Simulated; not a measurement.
# SnGe monolayer: modes against uniaxial strain along the armchair direction, normal to a, with the width clamped, part 2 of 3

Wanted: the shifts of the zone-centre modes of SnGe monolayer with strain.

DFT PBEsol, scalar-relativistic, plane waves, PAW; PAW set soft_1.

So far: The starting structure; Relaxation.

## Step 3: Tight relaxation

Phonons need small forces and stress, so the relaxation is finished with tight tolerances on 9×9×1 k points.

Contents of input.yaml:

```yaml
crystal:
  lattice:
    - [4.299552557, 0.0, 0.0]
    - [-2.1497762785, 3.7235217393, 0.0]
    - [0.0, 0.0, 25.3]
  atoms:
    - { symbol: Ge, position: [0.3333333333, 0.6666666667, 0.410026041] }
    - { symbol: Sn, position: [0.6666666667, 0.3333333333, 0.380487793] }
  periodic: [true, true, false]
kpoints:
  mp_grid: { grid: [9, 9, 1] }
hamiltonian:
  xc: pbesol
  pseudopotentials: { kind: paw, paw: { folder: soft_1 }, xc_functional: pbe }
scf:
  occupations: { method: gaussian, width: 0.01 }
output:
  forces: true
  stress: true
  eigenvalues: true
  write_density: true
  write_potential: true
  elf: true
  volumetric_format: npy
relax:
  adjacent_minimum: "off"
  f_tol: 0.001
  max_steps: 60
  cell: { stress_2d_tol: 0.002 }
```

On the command line:

```console
dft run input.yaml --threads 4 --pin off --max-ram 16384MiB --backend cpu --events-out ev --progress --plain --runs-dir out
```

Numbers of over 12 decimals in the logs are rounded to 6 here.

The log of the run:

```text
[...]
Crystal: 2 atoms, lattice volume = 405.040 Å³
Basis set: ecut = 420 eV, 7903 PW (Γ), exchange–correlation on 60×60×360 points (8 copies of the dense FFT grid, shifted against one another)
Bands: 18, of which v1, the nominal top of the filled ones, is band 14 counted from 1 (13 counted from 0)
Symmetry: 6 space group operations
[...]
k-points: 12 of 81 (time reversal used)
[...]
k-point 11: bands = [... 10 lower, -12.4735, -11.5765, -7.7406, -4.5207, -4.3037, -0.3662, 1.1136, 1.1809]
--- Relaxed structure (2 steps of the walk, 2 accepted, 1 SCFs on fresh bases) ---
[...]
cell:  # Å, volume = 405.0380 Å³
    - [4.299543, 0, 0]
    - [-2.149772, 3.723514, 0]
    - [0, 0, 25.3]
  atoms:
    - { symbol: Ge, position: [0.333333, 0.666667, 0.410037] }
    - { symbol: Sn, position: [0.666667, 0.333333, 0.380477] }
[key lines of the parts left out:]
SCF converged after 11 iterations
Free energy (F): -10202.176143 eV
Fermi energy:    -4.412238 eV
P = ½ c Tr σ = 0.0002 N/m
```

Wall time 11 s (4 threads of Arm Neoverse V1, shared host); peak memory 0.66 GiB; 39 s of CPU time.

Little changed from the start: no atom moved by 0.005 Å and no cell edge by 0.1 %.

Electrostatic potential energy in the ac plane at fractional y = 0.333, with atoms of Sn within 0.2 Å of it. With pseudopotentials it is smooth inside the atoms' cores, unlike the true potential.

Ten even steps from '_' (-13 eV) to '@' (0 eV), each cell a mean:
```
@@@@@@@@@@@@@@@@@@@@@@@@@@@@
@@@@@@@@@@@@@@@@@@@@@@@@@@@@
@@@@@@@@@@@@@@@@@@@@@@@@@@@@
@@@@@@@@@@@@@@@@@@@@@@@@@@@@
@@@@@@@@@@@@@@@@@@@@@@@@@@@@
@@@@@@@@@@@@@@@@@@@@@@@@@@@@
@@@@@@@@@@@@@@@@@@@@@@@@@@@@
@@@@@@@@@@@@@@@@@@@@@@@@@@@@
@@@@@@@@@@@@@@@@@@@@@@@@@@@@
@@@@@@@@@@@@@@@@@@@@@@@@@@@@
@@@@@@@@@@@@@@@@@@@@@@@@@@@@
@@@@@@@@@@@@@@@@@@@@@@@@@@@@
@@@@@@@@@@@@@@@@@@@@@@@@@@@@
%%############++======++####
**********==____--**==____--
%%%%@@@@%%**--..........::++
@@@@@@@@@@@@@@%%%%%%%%%%%%@@
@@@@@@@@@@@@@@@@@@@@@@@@@@@@
@@@@@@@@@@@@@@@@@@@@@@@@@@@@
@@@@@@@@@@@@@@@@@@@@@@@@@@@@
@@@@@@@@@@@@@@@@@@@@@@@@@@@@
@@@@@@@@@@@@@@@@@@@@@@@@@@@@
@@@@@@@@@@@@@@@@@@@@@@@@@@@@
@@@@@@@@@@@@@@@@@@@@@@@@@@@@
```
Columns run along a (4.3 Å; values clipped at the 3rd and 97th percentile), rows up along c (25.3 Å). Atoms in or near the plane, at fractional coordinates: Sn at (0.67, 0.38).

Valence density in the ac plane at fractional y = 0.333, with atoms of Sn within 0.2 Å of it. It is the smooth field of the valence electrons, not physical close to the nuclei.

Values in units of 1e0 e/Å³, 24 rows by 14 columns, each cell a mean:
```
0.0 0.0 0.0 0.0 0.0 0.0 0.0 0.0 0.0 0.0 0.0 0.0 0.0 0.0
0.0 0.0 0.0 0.0 0.0 0.0 0.0 0.0 0.0 0.0 0.0 0.0 0.0 0.0
0.0 0.0 0.0 0.0 0.0 0.0 0.0 0.0 0.0 0.0 0.0 0.0 0.0 0.0
0.0 0.0 0.0 0.0 0.0 0.0 0.0 0.0 0.0 0.0 0.0 0.0 0.0 0.0
0.0 0.0 0.0 0.0 0.0 0.0 0.0 0.0 0.0 0.0 0.0 0.0 0.0 0.0
0.0 0.0 0.0 0.0 0.0 0.0 0.0 0.0 0.0 0.0 0.0 0.0 0.0 0.0
0.0 0.0 0.0 0.0 0.0 0.0 0.0 0.0 0.0 0.0 0.0 0.0 0.0 0.0
0.0 0.0 0.0 0.0 0.0 0.0 0.0 0.0 0.0 0.0 0.0 0.0 0.0 0.0
0.0 0.0 0.0 0.0 0.0 0.0 0.0 0.0 0.0 0.0 0.0 0.0 0.0 0.0
0.0 0.0 0.0 0.0 0.0 0.0 0.0 0.0 0.0 0.0 0.0 0.0 0.0 0.0
0.0 0.0 0.0 0.0 0.0 0.0 0.0 0.0 0.0 0.0 0.0 0.0 0.0 0.0
0.0 0.0 0.0 0.0 0.0 0.0 0.0 0.0 0.0 0.0 0.0 0.0 0.0 0.0
0.0 0.0 0.0 0.0 0.0 0.0 0.0 0.0 0.0 0.0 0.0 0.0 0.0 0.0
0.1 0.1 0.1 0.1 0.1 0.1 0.1 0.1 0.2 0.2 0.2 0.2 0.1 0.1
0.2 0.2 0.2 0.2 0.2 0.3 0.5 2.0 5.2 7.8 6.2 2.8 0.7 0.3
0.1 0.1 0.1 0.1 0.1 0.1 0.3 0.8 2.0 3.0 2.4 1.1 0.3 0.2
0.0 0.0 0.0 0.0 0.0 0.0 0.0 0.0 0.0 0.1 0.0 0.0 0.0 0.0
0.0 0.0 0.0 0.0 0.0 0.0 0.0 0.0 0.0 0.0 0.0 0.0 0.0 0.0
0.0 0.0 0.0 0.0 0.0 0.0 0.0 0.0 0.0 0.0 0.0 0.0 0.0 0.0
0.0 0.0 0.0 0.0 0.0 0.0 0.0 0.0 0.0 0.0 0.0 0.0 0.0 0.0
0.0 0.0 0.0 0.0 0.0 0.0 0.0 0.0 0.0 0.0 0.0 0.0 0.0 0.0
0.0 0.0 0.0 0.0 0.0 0.0 0.0 0.0 0.0 0.0 0.0 0.0 0.0 0.0
0.0 0.0 0.0 0.0 0.0 0.0 0.0 0.0 0.0 0.0 0.0 0.0 0.0 0.0
0.0 0.0 0.0 0.0 0.0 0.0 0.0 0.0 0.0 0.0 0.0 0.0 0.0 0.0
```
Columns run along a (4.3 Å), rows up along c (25.3 Å). Atoms in or near the plane, at fractional coordinates: Sn at (0.67, 0.38).

ELF in the ac plane at fractional y = 0.333, with atoms of Sn within 0.2 Å of it. It is the smooth field of the valence electrons, not physical close to the nuclei.

Values, 24 rows by 14 columns, each cell a mean:
```
0.00 0.00 0.00 0.00 0.00 0.00 0.00 0.00 0.00 0.00 0.00 0.00 0.00 0.00
0.00 0.00 0.00 0.00 0.00 0.00 0.00 0.00 0.00 0.00 0.00 0.00 0.00 0.00
0.00 0.00 0.00 0.00 0.00 0.00 0.00 0.00 0.00 0.00 0.00 0.00 0.00 0.00
0.00 0.00 0.00 0.00 0.00 0.00 0.00 0.00 0.00 0.00 0.00 0.00 0.00 0.00
0.00 0.00 0.00 0.00 0.00 0.00 0.00 0.00 0.00 0.00 0.00 0.00 0.00 0.00
0.00 0.00 0.00 0.00 0.00 0.00 0.00 0.00 0.00 0.00 0.00 0.00 0.00 0.00
0.00 0.00 0.00 0.00 0.00 0.00 0.00 0.00 0.00 0.00 0.00 0.00 0.00 0.00
0.00 0.00 0.00 0.00 0.00 0.00 0.00 0.00 0.00 0.00 0.00 0.00 0.00 0.00
0.00 0.00 0.00 0.00 0.00 0.00 0.00 0.00 0.00 0.00 0.00 0.00 0.00 0.00
0.00 0.00 0.00 0.00 0.00 0.00 0.00 0.00 0.00 0.00 0.00 0.00 0.00 0.00
0.00 0.00 0.00 0.00 0.00 0.00 0.00 0.00 0.00 0.00 0.00 0.00 0.00 0.00
0.02 0.02 0.03 0.03 0.02 0.02 0.01 0.01 0.01 0.01 0.01 0.01 0.01 0.01
0.20 0.24 0.26 0.25 0.22 0.17 0.13 0.11 0.10 0.09 0.09 0.10 0.12 0.15
0.50 0.51 0.51 0.51 0.50 0.46 0.39 0.30 0.27 0.25 0.26 0.28 0.36 0.44
0.52 0.47 0.41 0.44 0.51 0.48 0.36 0.21 0.09 0.05 0.07 0.17 0.31 0.43
0.42 0.29 0.21 0.25 0.39 0.48 0.44 0.35 0.27 0.23 0.25 0.33 0.42 0.48
0.17 0.09 0.05 0.07 0.14 0.27 0.38 0.46 0.49 0.50 0.50 0.47 0.41 0.31
0.02 0.01 0.01 0.01 0.01 0.03 0.05 0.08 0.10 0.11 0.11 0.09 0.06 0.04
0.00 0.00 0.00 0.00 0.00 0.00 0.00 0.00 0.00 0.00 0.00 0.00 0.00 0.00
0.00 0.00 0.00 0.00 0.00 0.00 0.00 0.00 0.00 0.00 0.00 0.00 0.00 0.00
0.00 0.00 0.00 0.00 0.00 0.00 0.00 0.00 0.00 0.00 0.00 0.00 0.00 0.00
0.00 0.00 0.00 0.00 0.00 0.00 0.00 0.00 0.00 0.00 0.00 0.00 0.00 0.00
0.00 0.00 0.00 0.00 0.00 0.00 0.00 0.00 0.00 0.00 0.00 0.00 0.00 0.00
0.00 0.00 0.00 0.00 0.00 0.00 0.00 0.00 0.00 0.00 0.00 0.00 0.00 0.00
```
Columns run along a (4.3 Å), rows up along c (25.3 Å). Atoms in or near the plane, at fractional coordinates: Sn at (0.67, 0.38).

The largest force component left is 0.75 meV/Å, within the tolerances set.

## Step 4: Zone-centre response at rest

The force constants come from the linear response of the density to a displacement.

The modes at rest are the reference of the series.

input.yaml, the sections that differ from step 3:

```yaml
crystal:
  lattice:
    - [4.2995433708, 0.0, 0.0]
    - [-2.1497716854, 3.7235137838, 0.0]
    - [0.0, 0.0, 25.3]
  atoms:
    - { symbol: Ge, position: [0.3333333333, 0.6666666667, 0.4100368925] }
    - { symbol: Sn, position: [0.6666666667, 0.3333333333, 0.3804769415] }
  periodic: [true, true, false]
output:
  eigenvalues: true
phonons:
  method: dfpt
# kpoints, hamiltonian, scf: as in step 3
# relax: removed
```

The log of the run:

```text
[...]
Crystal: 2 atoms, lattice volume = 405.038 Å³
Basis set: ecut = 420 eV, 7903 PW (Γ), exchange–correlation on 60×60×360 points (8 copies of the dense FFT grid, shifted against one another)
Bands: 18, of which v1, the nominal top of the filled ones, is band 14 counted from 1 (13 counted from 0)
Symmetry: 6 space group operations
k-points: 25 of 81 (irreducible under 2 space group operations, time reversal used)
[...]
SCF iter  11: F=-10202.176143 eV  HF=-10202.176143 eV  |F-HF|=6.55e-11  |Δ(HF+E_count)|=  3.13e-10  Δρ=1.48e-8  dr2=6.18e-13  ethr=1.00e-12  ⟨swp⟩=11.8  Hψ=2887  notcnv=0
SCF 1 converged in 11 iterations: F = -10202.176143 eV  dr2 = 6.18e-13
[...]
DFPT response loops at Γ: preconditioner auto → none (the input reference at scf.mixing.eps_inf says where Resta's filter doesn't serve); β = 0.50; Broyden in place of MSR1
SCF converged after 11 iterations
Free energy (F): -10202.176143 eV
[...]
Internal energy: -10202.176143 eV  (E = F + TS)
E sigma→0 (E₀):  -10202.176143 eV
Fermi energy:    -4.412238 eV
[...]
--- Band table (eV; the first three rows and the last of 25) ---
  k-point 0: bands = [... 10 lower, -14.8322, -7.7243, -4.7224, -4.7224, -4.0279, -2.1616, -0.7518, -0.7518]
  k-point 1: bands = [... 10 lower, -14.7107, -7.8588, -5.8297, -4.9722, -2.9388, -2.1133, -0.8737, -0.3076]
  k-point 2: bands = [... 10 lower, -14.3525, -8.6722, -6.3243, -5.4665, -2.7005, -2.1622, -0.3012, 0.3112]
  k-point 24: bands = [... 10 lower, -13.4579, -10.3598, -6.9733, -5.6376, -3.1421, -0.6374, -0.2294, 0.5343]
--- Phonons (Γ-DFPT): 4 representative perturbations + reference, on 25 of 81 k-points (Σ response iterations 14) ---
  k mesh reduced under 2 symmetry operations, with k and −k counted as one. Each operation leaves every solved perturbation unchanged. A smaller set is not used because it would not reduce the number of displacements times k-points to solve
  ASR residual: 6.466e-5 → 0.000e0 eV/Å²; symmetrization residual: 1.856e-5 eV/Å²
  ASR residual per site (eV/Å²): 3.08e-5 6.47e-5
  Γ frequencies (cm⁻¹): 0.00 0.00 0.00 142.59 235.22 235.22
  non-analytic LO–TO correction: not included (Born effective charges unavailable; polar crystals: no LO–TO splitting at Γ)
```

Elapsed: 26 s, on 4 threads; peak memory 1.2 GiB; 98 s of CPU time.

This step gave:

| Quantity | Value |
| --- | --- |
| sum-rule residual before enforcement | 6.47e-5 eV/Å² |
| point group | 3m |
| highest optical mode at the zone centre (no LO-TO term) | 235.2 cm⁻¹ |
| lowest optical zone-centre mode | 142.6 cm⁻¹ |

Without the LO-TO term. Patterns of degenerate modes are one choice out of their space. Modes at Γ, with each element's share of the kinetic energy:

| mode | frequency (cm⁻¹) | symmetry | Ge % | Sn % |
| --- | --- | --- | --- | --- |
| 1 | 0.0 | acoustic | 38 | 62 |
| 2 | 0.0 | acoustic | 38 | 62 |
| 3 | 0.0 | acoustic | 38 | 62 |
| 4 | 142.6 | A1 | 62 | 38 |
| 5 | 235.2 | E | 62 | 38 |
| 6 | 235.2 | E | 62 | 38 |

Displacements in mode 4 (142.6 cm⁻¹), the largest set to 1:
```
Ge1  0.00  0.00  1.00
Sn2  0.00  0.00 -0.61
```

Displacements in mode 6 (235.2 cm⁻¹), the largest set to 1:
```
Ge1  1.00  0.00  0.00
Sn2 -0.61  0.00  0.00
```

Before it was imposed, the acoustic sum rule was missed by 6.5e-5 eV/Å². Small misses are needed for a sound result but don't prove that mesh and cutoff are converged. The lowest optical mode is real, 143 cm⁻¹.

## Step 5: Relaxation of a member: uniaxial strain of +4 % along the armchair direction, normal to a, with the width clamped

The cell takes a uniaxial strain of +4 % along the armchair direction, normal to a, with the width clamped. The cell is held, and the atoms relax in it.

input.yaml, the sections that differ from step 4:

```yaml
crystal:
  lattice:
    - [4.2995433708, 0.0, 0.0]
    - [-2.1497716854, 3.872454335, 0.0]
    - [0.0, 0.0, 25.3]
  atoms:
    - { symbol: Ge, position: [0.3347541834, 0.6695083668, 0.4095468083] }
    - { symbol: Sn, position: [0.6652458166, 0.3304916332, 0.3809670257] }
  periodic: [true, true, false]
output:
  forces: true
  stress: true
  eigenvalues: true
relax:
  adjacent_minimum: "off"
  f_tol: 0.001
  max_steps: 60
# kpoints, hamiltonian, scf: as in step 4
# phonons: removed
```

The log of the run:

```text
[...]
° read free of the cell's end (the report's vacuum.weakly_bound_levels)
--- Relaxed structure (4 steps of the walk, 4 accepted, 0 SCFs on fresh bases) ---
  F+E_penalty+E_count = -10202.14589413 eV   max|allowed force component| = 5.456e-4 eV/Å
  cell:  # Å, volume = 421.2396 Å³
    - [4.2995433708, 0.0, 0.0]
    - [-2.1497716854, 3.872454335, 0.0]
    - [0.0, 0.0, 25.3]
  atoms:
    - { symbol: Ge, position: [0.335147, 0.670293, 0.409413] }
    - { symbol: Sn, position: [0.664853, 0.329707, 0.381101] }
[key lines of the parts left out:]
SCF converged after 4 iterations
Free energy (F): -10202.145894 eV
Fermi energy:    -4.478793 eV
P = ½ c Tr σ = -0.9921 N/m
```

Wall time 22 s (4 threads); peak memory 0.74 GiB.

Hardly anything moved in the relaxation; the energy changed by under 0.2 meV an atom.

Numbers from this step:

* gap on the k-mesh: 0.07261 eV
* area per atom: 8.325 Å²

The largest force component left is 0.55 meV/Å.

## Step 6: Zone-centre modes of the member: uniaxial strain of +4 % along the armchair direction, normal to a, with the width clamped

The zone-centre modes follow for uniaxial strain of +4 % along the armchair direction, normal to a, with the width clamped.

input.yaml, the sections that differ from step 5:

```yaml
crystal:
  lattice:
    - [4.2995433708, 0.0, 0.0]
    - [-2.1497716854, 3.872454335, 0.0]
    - [0.0, 0.0, 25.3]
  atoms:
    - { symbol: Ge, position: [0.3351465004, 0.6702930008, 0.4094126392] }
    - { symbol: Sn, position: [0.6648534996, 0.3297069992, 0.3811011948] }
  periodic: [true, true, false]
output:
  eigenvalues: true
phonons:
  method: dfpt
# kpoints, hamiltonian, scf: as in step 5
# relax: removed
```

The log of the run:

```text
zone centre: on kpoints.mp_grid the ground state, and the responses unless they are solved on pairs of k-points, stand on 25 of the mesh's 81 k-points, reduced under 2 symmetry operations, with k and −k counted as one. Each operation leaves every solved displacement unchanged or reverses it
[...]
Crystal: 2 atoms, lattice volume = 421.240 Å³
Basis set: ecut = 420 eV, 8255 PW (Γ), exchange–correlation on 60×60×360 points (8 copies of the dense FFT grid, shifted against one another)
Bands: 18, of which v1, the nominal top of the filled ones, is band 14 counted from 1 (13 counted from 0)
Symmetry: 2 space group operations
k-points: 25 of 81 (time reversal used)
[...]
SCF iter  12: F=-10202.145894 eV  HF=-10202.145894 eV  |F-HF|=6.73e-11  |Δ(HF+E_count)|=  1.40e-10  Δρ=1.52e-8  dr2=1.31e-12  ethr=1.00e-12  ⟨swp⟩=11.3  Hψ=2977  notcnv=0
SCF 1 converged in 12 iterations: F = -10202.145894 eV  dr2 = 1.31e-12
[...]
SCF converged after 12 iterations
Free energy (F): -10202.145894 eV
[...]
Internal energy: -10202.145894 eV  (E = F + TS)
E sigma→0 (E₀):  -10202.145894 eV
Fermi energy:    -4.478768 eV
[...]
--- Band table (eV; the first three rows and the last of 25) ---
  k-point 0: bands = [... 10 lower, -14.6826, -7.7095, -5.0272, -4.7332, -4.4429, -2.1004 (-2.1004°), -0.9907, -0.8717]
  k-point 1: bands = [... 10 lower, -14.5725, -7.9404, -5.9936, -4.9500, -3.2740, -2.0866, -1.1198, -0.4691]
  k-point 2: bands = [... 10 lower, -14.2489, -8.8732, -6.2874, -5.3861, -2.7380, -2.2306, -0.6073, 0.2402]
  k-point 24: bands = [... 10 lower, -13.3356, -10.4340, -6.9987, -5.5525, -3.1776, -1.2759, -0.5436, 0.4529]
  ° read free of the cell's end (the report's vacuum.weakly_bound_levels)
[...]
ASR residual: 8.047e-5 → 0.000e0 eV/Å²; symmetrization residual: 1.709e-5 eV/Å²
  ASR residual per site (eV/Å²): 3.52e-5 8.05e-5
  Γ frequencies (cm⁻¹): 0.00 0.00 0.00 139.30 219.16 222.93
[...]
```

Wall time 36 s (4 threads); peak memory 1.2 GiB; 2.3 min of CPU time.

This step gave:

| Quantity | Value |
| --- | --- |
| sum-rule residual before enforcement | 8.05e-5 eV/Å² |
| point group | m |
| highest optical mode at the zone centre (no LO-TO term) | 222.9 cm⁻¹ |
| lowest optical zone-centre mode | 139.3 cm⁻¹ |

Without the LO-TO term. Patterns of degenerate modes are one choice out of their space. Modes at Γ, with each element's share of the kinetic energy:

| mode | frequency (cm⁻¹) | symmetry | Ge % | Sn % |
| --- | --- | --- | --- | --- |
| 1 | 0.0 | acoustic | 38 | 62 |
| 2 | 0.0 | acoustic | 38 | 62 |
| 3 | 0.0 | acoustic | 38 | 62 |
| 4 | 139.3 | A' | 62 | 38 |
| 5 | 219.2 | A' | 62 | 38 |
| 6 | 222.9 | A'' | 62 | 38 |

The lowest optical mode is real, 139 cm⁻¹, and the highest lies at 222.9 cm⁻¹.

Between step 4 and this run (strain 4 %) the value for the highest optical mode at the zone centre (no LO-TO term) moves from 235 cm⁻¹ to 223 cm⁻¹ (-5 %).

## Step 7: A member of the series: uniaxial strain of -3 % along the armchair direction, normal to a, with the width clamped

The cell takes a uniaxial strain of -3 % along the armchair direction, normal to a, with the width clamped. The cell is held, and the atoms relax in it.

input.yaml, the sections that differ from step 6:

```yaml
crystal:
  lattice:
    - [4.2995433708, 0.0, 0.0]
    - [-2.1497716854, 3.6118083704, 0.0]
    - [0.0, 0.0, 25.3]
  atoms:
    - { symbol: Ge, position: [0.3321923721, 0.6643847441, 0.4104234763] }
    - { symbol: Sn, position: [0.6678076279, 0.3356152559, 0.3800903577] }
  periodic: [true, true, false]
output:
  forces: true
  stress: true
  eigenvalues: true
relax:
  adjacent_minimum: "off"
  f_tol: 0.001
  max_steps: 60
# kpoints, hamiltonian, scf: as in step 6
# phonons: removed
```

The log of the run:

```text
[...]
Crystal: 2 atoms, lattice volume = 392.887 Å³
Basis set: ecut = 420 eV, 7595 PW (Γ), exchange–correlation on 60×60×360 points (8 copies of the dense FFT grid, shifted against one another)
Bands: 18, of which v1, the nominal top of the filled ones, is band 14 counted from 1 (13 counted from 0)
Symmetry: 2 space group operations
[...]
° read free of the cell's end (the report's vacuum.weakly_bound_levels)
--- Relaxed structure (4 steps of the walk, 4 accepted, 0 SCFs on fresh bases) ---
  F+E_penalty+E_count = -10202.15741297 eV   max|allowed force component| = 6.819e-4 eV/Å
  cell:  # Å, volume = 392.8869 Å³
    - [4.2995433708, 0.0, 0.0]
    - [-2.1497716854, 3.6118083704, 0.0]
    - [0.0, 0.0, 25.3]
  atoms:
    - { symbol: Ge, position: [0.331558, 0.663117, 0.410641] }
    - { symbol: Sn, position: [0.668442, 0.336883, 0.379873] }
[key lines of the parts left out:]
SCF converged after 4 iterations
Free energy (F): -10202.157413 eV
Fermi energy:    -4.364211 eV
P = ½ c Tr σ = 0.8930 N/m
```

Run time: 19 s. Hardware: 4 threads; peak memory 0.72 GiB.

[end of part 2 of 3]

[Logs are printed without paths, hosts, clocks, repeated set-up lines and the standing remarks that a program may print on its own settings, such as how far it seeks lower states.]

[Hosts, paths, dates, database ids (printed as entryN), source tags and the programs' standing remarks are cut or masked in the printed files.]
